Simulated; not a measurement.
# 2H-TiI2 monolayer in a perpendicular field

What dipole does a perpendicular field induce in the 2H-TiI2 monolayer, and does the gap follow? A positive field points along +c.

Method: plane-wave DFT, PBE-D4, built-in PAW, in the first sound run; inputs show where later runs differ.

Report form: the programs' logs are mostly left out.

### Step 1. The starting structure

The cell holds 3 atoms: 2 I and 1 Ti. Cell: a = 3.865 Å, b = 3.865 Å, c = 38.598 Å, α = 90.0°, β = 90.0°, γ = 120.0°. Vacuum lies along c.

### Step 2. Relaxation

The starting cell is a guess, so the in-plane lattice and the atoms are relaxed first, with the slab cut off from its images along the normal.

input.yaml

```yaml
crystal:
  lattice:
    - [3.86496, 0.0, 0.0]
    - [-1.93248, 3.3471535446, 0.0]
    - [0.0, 0.0, 38.5976807319]
  atoms:
    - { symbol: I, position: [0.3333333333, 0.6666666667, 0.4508042885] }
    - { symbol: Ti, position: [0.0, 0.0, 0.5] }
    - { symbol: I, position: [0.3333333333, 0.6666666667, 0.5491957115] }
  periodic: [true, true, false]
kpoints:
  mp_grid: { grid: [12, 12, 1] }
hamiltonian:
  xc: pbe
  dispersion: d4
scf:
  occupations: { method: fermi_dirac, width: 0.05 }
  convergence: { dr2_threshold: 1.0e-09 }
relax:
  f_tol: 0.004
  max_steps: 90
  cell: {}
output:
  write_potential: true
  write_density: true
  volumetric_format: npy
```

Launch:

```
dft run input.yaml --threads 2 --pin off --max-ram 3072MiB --backend cpu --events-out ev --progress --plain --runs-dir out
```

Elapsed: 89 s, on 2 threads of Arm Neoverse V1, shared host; peak memory 0.73 GiB.

Step by step:

| step | energy less that of the first step (eV) | largest force component (eV/Å) | volume (Å³) |
| --- | --- | --- | --- |
| 1 | 0.0000 | 0.8661 | 499.32 |
| 2 | -0.1139 | 0.6926 | 487.36 |
| 3 | -0.1974 | 0.0711 | 471.82 |
| 4 | -0.2053 | 0.0188 | 462.29 |
| 5 | -0.2055 | 0.0012 | 461.33 |
| 6* | -0.2046 | 0.0010 | 461.33 |

Relaxation steps marked * repeat the geometry before them on a plane-wave basis chosen anew for their cell, so energy and pressure can jump there.

Forces are held to the 12 operations that the run works with; a distortion that breaks them can't arise in this run.

| cell as run | before | after | change |
| --- | --- | --- | --- |
| a (Å) | 3.865 | 3.715 | -3.9 % |
| b (Å) | 3.865 | 3.715 | -3.9 % |

The atoms that moved most (Å, along periodic axes as changes of fractional coordinates times the final cell, across vacuum about the mean position):

| atom | dx | dy | dz | length |
| --- | --- | --- | --- | --- |
| I1 | 0.000 | 0.000 | 0.094 | 0.094 |
| I3 | 0.000 | 0.000 | -0.094 | 0.094 |

Final coordinates:

```xyz
3
Lattice="3.7150 0.0000 0.0000 -1.8575 3.2173 0.0000 0.0000 0.0000 38.5977" Properties=species:S:1:pos:R:3
I     0.0000    2.1449   17.4939
Ti    0.0000    0.0000   19.2988
I     0.0000    2.1449   21.1038
```

The lattice constant a goes from 3.865 to 3.715 Å.

### Step 3. Single point, field 0

A sawtooth potential applies the field, turning back in the middle of the vacuum. With the dipole correction the typed value is the field outside the slab. The induced dipole is small, so the SCF threshold is tight.

The cell differs from the one that the last finished run ended in (c 38.598 → 21.610 Å).

input.yaml

```yaml
crystal:
  lattice:
    - [3.7149945116, 0.0, 0.0]
    - [-1.8574972558, 3.217279622, 0.0]
    - [0.0, 0.0, 21.6098727915]
  atoms:
    - { symbol: I, position: [0.3333333333, 0.6666666667, 0.4164763063] }
    - { symbol: Ti, position: [0.0, 0.0, 0.5] }
    - { symbol: I, position: [0.3333333333, 0.6666666667, 0.5835236937] }
kpoints:
  mp_grid: { grid: [12, 12, 1] }
  band_path:
    path: [[0, 0, 0], [0.5, 0, 0], [0.33333333, 0.33333333, 0], [0, 0, 0]]
    npoints: 16
hamiltonian:
  xc: pbe
  dispersion: d4
scf:
  occupations: { method: fermi_dirac, width: 0.02585 }
  convergence: { dr2_threshold: 1.0e-10 }
efield:
  axis: 3
  dipole_correction: true
  ramp_position: 0.97
  ramp_width: 0.06
  amplitude: 0
output:
  dos: { projected: true, e_range: [-6, 5] }
  bader: true
  write_potential: true
  write_density: true
  volumetric_format: npy
  elf: true
```

It took 24 s on 2 threads; peak memory 0.54 GiB.

This step gave:

* dipole along the normal: -2.86e-7 e·Å
* gap along the path: 0.6810 eV
* smallest direct gap along the path: 0.7387 eV
* ionisation energy, upper face: 3.623 eV
* electron affinity, upper face: 2.942 eV
* gap, the smaller of path and mesh: 0.6810 eV

Running mean over a fixed 2.7 Å (it still follows the layers) of the planar mean; the ramp of the sawtooth is left out. Table of electron's electrostatic potential energy less the Fermi level by z:

| z (Å) | electron's electrostatic potential energy less the Fermi level (eV) |
| --- | --- |
| 3 | 3.30 |
| 4 | 3.30 |
| 5 | 3.30 |
| 6 | 3.23 |
| 7 | 2.13 |
| 8 | -0.707 |
| 9 | -3.67 |
| 10 | -5.78 |
| 11 | -5.90 |
| 12 | -5.39 |
| 13 | -2.53 |
| 14 | 0.411 |
| 15 | 2.90 |
| 16 | 3.28 |
| 17 | 3.30 |
| 18 | 3.30 |

The density of states has structure finer than the step of the table below, so its rows give means over 0.2 eV, whole bins alone (the curve runs from -6 to 1.94 eV). Peaks (eV: height): -5.31: 5.88, -4.04: 9.01, -3.57: 36.6, -0.76: 4.86, 0.62: 18.6, 0.92: 11.7, 1.44: 9.97.

Density of states against energy, zero at the Fermi level of the run, which the smearing sets inside the gap; means over each step:

| energy (eV) | density of states (states/eV a cell) |
| --- | --- |
| -5.8 | 3.36 |
| -5.6 | 2.18 |
| -5.4 | 4.34 |
| -5.2 | 3.09 |
| -5.0 | 1.54 |
| -4.8 | 1.61 |
| -4.6 | 1.72 |
| -4.4 | 1.98 |
| -4.2 | 2.44 |
| -4.0 | 3.65 |
| -3.8 | 4.72 |
| -3.6 | 8.15 |
| -3.4 | 3.95 |
| -3.2 | 2.81 |
| -3.0 | 1.73 |
| -2.8 | 0.869 |
| -2.6 | 0.570 |
| -2.4 | 0.0335 |
| -2.2 | 0 |
| -2.0 | 0 |
| -1.8 | 0 |
| -1.6 | 0 |
| -1.4 | 0 |
| -1.2 | 0.528 |
| -1.0 | 2.46 |
| -0.8 | 4.08 |
| -0.6 | 2.08 |
| -0.4 | 0.511 |
| -0.2 | 1.2e-4 |
| 0.0 | 0 |
| 0.2 | 0 |
| 0.4 | 3.58 |
| 0.6 | 10.2 |
| 0.8 | 8.65 |
| 1.0 | 5.99 |
| 1.2 | 3.35 |
| 1.4 | 4.33 |
| 1.6 | 2.67 |
| 1.8 | 0.0302 |

Projected DOS per atom over height of the atomic layer and energy from the Fermi level. Layers: I Ti I from below.

Ten even steps from '0' (0.00 states/eV) to '9' (8.05 states/eV), each cell a mean:
```
000
030
060
090
010
000
000
040
010
000
000
000
000
000
101
313
101
101
000
101
101
101
```
Columns: height of the atomic layer (Å) from 9 to 12.6; rows upwards: energy from the Fermi level (eV) from -5.96 to 1.87.

Electronic bands along the path, in eV, zero at the Fermi level of the run, which the smearing sets inside the gap:

| point | band 20 | band 21 | band 22 | band 23 | band 24 | band 25 | band 26 | band 27 |
| --- | --- | --- | --- | --- | --- | --- | --- | --- |
| Γ | -2.97 | -2.46 | -2.46 | -0.61 | 0.68 | 0.68 | 0.76 | 0.76 |
| halfway | -3.76 | -3.21 | -3.14 | -0.87 | 0.48 | 0.62 | 0.76 | 1.19 |
| M | -3.76 | -3.60 | -3.35 | -1.19 | 0.77 | 0.88 | 1.34 | 1.45 |
| halfway | -4.45 | -4.41 | -3.57 | -0.72 | 0.65 | 0.99 | 1.07 | 1.54 |
| K | -5.18 | -5.15 | -3.56 | -0.32 | 0.42 | 0.88 | 1.19 | 1.70 |
| halfway | -3.94 | -3.61 | -3.44 | -0.79 | 0.36 | 0.71 | 0.73 | 1.37 |
| Γ | -2.97 | -2.46 | -2.46 | -0.61 | 0.68 | 0.68 | 0.76 | 0.76 |

ELF in the ca plane at fractional y = 0.667, with atoms of I within 0.2 Å of it. It is the smooth field of the valence electrons, not physical close to the nuclei.

Ten even steps from '0' (0.00) to '9' (0.81), each cell a mean:
```
00000000000000001234442111124443210000000000
00000000000000000011211011011211000000000000
00000000000000012355653111135655321000000000
00000000000000247888887311378888874200000000
00000000000002579986678622687668997520000000
00000000000013699863357622675336899631000000
00000000000013699853346622664335899631000000
00000000000013689863357622675347898631000000
00000000000002479987778522587778997420000000
00000000000000146888886311368888864100000000
```
Columns run along c (16.0 Å, from fractional 0.09 to 0.83 of the cell), rows up along a (3.7 Å). Atoms in or near the plane, at fractional coordinates: I at (0.42, 0.33), I at (0.58, 0.33).

Valence density in the ca plane at fractional y = 0.667, with atoms of I within 0.2 Å of it. It is the smooth field of the valence electrons, not physical close to the nuclei.

Values in units of 1e0 e/Å³, 6 rows by 16 columns, each cell a mean:
```
0.0 0.0 0.0 0.0 0.0 0.0 0.1 0.1 0.2 0.2 0.1 0.1 0.0 0.0 0.0 0.0
0.0 0.0 0.0 0.0 0.0 0.0 0.1 0.2 0.2 0.2 0.2 0.1 0.0 0.0 0.0 0.0
0.0 0.0 0.0 0.0 0.0 0.0 0.5 1.4 0.3 0.2 1.2 0.8 0.1 0.0 0.0 0.0
0.0 0.0 0.0 0.0 0.0 0.1 2.7 9.7 0.5 0.3 7.8 4.7 0.1 0.0 0.0 0.0
0.0 0.0 0.0 0.0 0.0 0.1 1.9 6.6 0.4 0.3 5.3 3.2 0.1 0.0 0.0 0.0
0.0 0.0 0.0 0.0 0.0 0.0 0.3 0.6 0.2 0.2 0.6 0.4 0.0 0.0 0.0 0.0
```
Columns run along c (16.0 Å, from fractional 0.09 to 0.83 of the cell), rows up along a (3.7 Å). Atoms in or near the plane, at fractional coordinates: I at (0.42, 0.33), I at (0.58, 0.33).

Electrostatic potential energy in the ca plane at fractional y = 0.667, with atoms of I within 0.2 Å of it. With pseudopotentials it is smooth inside the atoms' cores, unlike the true potential.

Ten even steps from '0' (-18 eV) to '9' (5 eV), each cell a mean:
```
99999999999999999998888766788889999999999999
99999999999999999999988655688999999999999999
99999999999999999988888766788888999999999999
99999999999999999853357777775335899999999999
99999999999999998500004788740000589999999999
99999999999999997217721688612771279999999999
99999999999999997139940688604993179999999999
99999999999999997206611688611660279999999999
99999999999999998510015788740001689999999999
99999999999999999864467777776456899999999999
```
Columns run along c (16.0 Å, from fractional 0.09 to 0.83 of the cell; values clipped at the 3rd and 97th percentile), rows up along a (3.7 Å). Atoms in or near the plane, at fractional coordinates: I at (0.42, 0.33), I at (0.58, 0.33).

The gap is 0.68 eV, with the valence edge 3.62 eV and the conduction edge 2.94 eV under the upper vacuum level. Spin-orbit coupling, left out in this run, matters for the bands of elements this heavy.

### Step 4. Single point, field 0.1 V/Å

input.yaml: that of step 3 with these lines changed.

```diff
@@ -25,6 +25,4 @@
   ramp_width: 0.06
-  amplitude: 0
+  amplitude: 0.1
 output:
-  dos: { projected: true, e_range: [-6, 5] }
-  bader: true
   write_potential: true
@@ -32,2 +30 @@
   volumetric_format: npy
-  elf: true
```

The job ended after 18 s (2 threads; peak memory 0.48 GiB; 36 s of CPU time).

The dipole is 0.0392 e·Å, and the gap 0.681 eV.

### Step 5. Single point, field -0.1 V/Å

input.yaml: that of step 4 with these lines changed.

```diff
@@ -25,3 +25,3 @@
   ramp_width: 0.06
-  amplitude: 0.1
+  amplitude: -0.1
 output:
```

Wall time 18 s (2 threads); peak memory 0.49 GiB; 35 s of CPU time.

The dipole is -0.0392 e·Å, and the gap 0.681 eV.

### Step 6. Single point, field 0.5 V/Å

input.yaml: that of step 5 with these lines changed.

```diff
@@ -25,3 +25,3 @@
   ramp_width: 0.06
-  amplitude: -0.1
+  amplitude: 0.5
 output:
```

Elapsed: 18 s, on 2 threads; peak memory 0.49 GiB.

The dipole is 0.196 e·Å, and the gap 0.674 eV.

### Step 7. Single point, field -0.3 V/Å

input.yaml: that of step 6 with these lines changed.

```diff
@@ -25,4 +25,6 @@
   ramp_width: 0.06
-  amplitude: 0.5
+  amplitude: -0.3
 output:
+  dos: { projected: true, e_range: [-6, 5] }
+  bader: true
   write_potential: true
@@ -30 +32,2 @@
   volumetric_format: npy
+  elf: true
```

Wall time 26 s (2 threads); peak memory 0.52 GiB.

The dipole is -0.118 e·Å, and the gap 0.678 eV.

### Step 8. Response, atoms held

This step: plane-wave DFT, PBE-D4, built-in PAW; response to a field along the normal, atoms held.

The dipoles give the slope, and the difference of two potentials shows where the field is screened.

This step gave:

```
equivalent conductor thickness p/(ε₀AE) : 5.927 Å
distance between the outer atoms        : 3.610 Å
```

Table of dipole of the cell by applied field:

| applied field (V/Å) | dipole of the cell (e·Å) |
| --- | --- |
| -0.300 | -0.118 |
| -0.100 | -0.0392 |
| 0.000 | -2.9e-7 |
| 0.100 | 0.0392 |
| 0.500 | 0.196 |

Local field over the applied field, running mean. From the potentials at -0.1 and 0.1 V/Å; running mean over 2.5 Å. The local field over applied field by z:

z (Å), local field over applied field and a bar:
```
      4.5      0.997 ##############################
      5.0      0.992 ##############################
      5.5      0.980 #############################
      6.0      0.948 ############################
      6.5      0.877 ##########################
      7.0      0.750 ######################
      7.5      0.587 ################
      8.0      0.410 ###########
      8.5      0.245 #####
      9.0      0.130 ##
      9.5      0.086 
     10.0      0.083 
     10.5      0.090 
     11.0      0.090 
     11.5      0.085 
     12.0      0.084 
     12.5      0.114 #
     13.0      0.214 ####
     13.5      0.372 #########
     14.0      0.548 ###############
     14.5      0.716 #####################
     15.0      0.854 #########################
     15.5      0.937 ############################
     16.0      0.975 #############################
     16.5      0.990 ##############################
     17.0      0.996 ##############################
     17.5      0.999 ##############################
```

Electrons, planar mean, per unit field. The induced electron density by z:

| z (Å) | induced electron density (e/Å³ per V/Å) |
| --- | --- |
| 4.03 | 5.1e-6 |
| 4.47 | 1.2e-5 |
| 4.75 | 2.1e-5 |
| 5.19 | 5.0e-5 |
| 5.47 | 8.9e-5 |
| 5.91 | 2.1e-4 |
| 6.19 | 3.6e-4 |
| 6.63 | 8.0e-4 |
| 6.92 | 0.00131 |
| 7.35 | 0.00249 |
| 7.64 | 0.00326 |
| 8.07 | 0.00300 |
| 8.36 | 0.00161 |
| 8.79 | 0.00128 |
| 9.22 | 3.4e-4 |
| 9.51 | 1.2e-4 |
| 9.94 | -0.00117 |
| 10.23 | -0.00108 |
| 10.66 | -1.8e-5 |
| 10.95 | 1.8e-5 |
| 11.38 | 0.00108 |
| 11.67 | 0.00117 |
| 12.10 | -1.2e-4 |
| 12.39 | -3.4e-4 |
| 12.82 | -0.00128 |
| 13.25 | -0.00161 |
| 13.54 | -0.00300 |
| 13.97 | -0.00326 |
| 14.26 | -0.00249 |
| 14.69 | -0.00131 |
| 14.98 | -8.0e-4 |
| 15.41 | -3.6e-4 |
| 15.70 | -2.1e-4 |
| 16.14 | -8.9e-5 |
| 16.42 | -5.0e-5 |
| 16.86 | -2.1e-5 |
| 17.14 | -1.2e-5 |
| 17.58 | -5.1e-6 |

The smaller of the gaps on the path and on the k-mesh, counted as 0 under 0.03 eV. Table of gap by applied field:

| applied field (V/Å) | gap (eV) |
| --- | --- |
| -0.300 | 0.678 |
| -0.100 | 0.681 |
| 0.000 | 0.681 |
| 0.100 | 0.681 |
| 0.500 | 0.673 |

By hand: between -0.1 and 0.1 V/Å the dipole changes by 0.07830 e·Å, a slope of 0.3915 e·Å²/V. A perfect conductor of thickness t has p = ε₀AEt, so t = 180.95 × 0.3915 / 11.952 = 5.93 Å (e/ε₀ = 180.95 V·Å, A in Å²).

The induced dipole is that of a conductor 5.93 Å thick.

(Part 1 of 2 ends here.)

[Logs are printed without paths, hosts, clocks, repeated set-up lines and the standing remarks that a program may print on its own settings, such as how far it seeks lower states.]

[Hosts, paths, dates, database ids (printed as entryN), source tags and the programs' standing remarks are cut or masked in the printed files.]

[Maps of the electrostatic potential energy from the program leave out the sawtooth potential of an applied field or a dipole correction, so their vacuum need not be flat; planar profiles and work functions include it.]

[The density of states shown here was stored with 400 of the rows of the run's finer table, so its peaks can read low, often by over a quarter, or be missed, and its means over a window can be off by a tenth or more.]
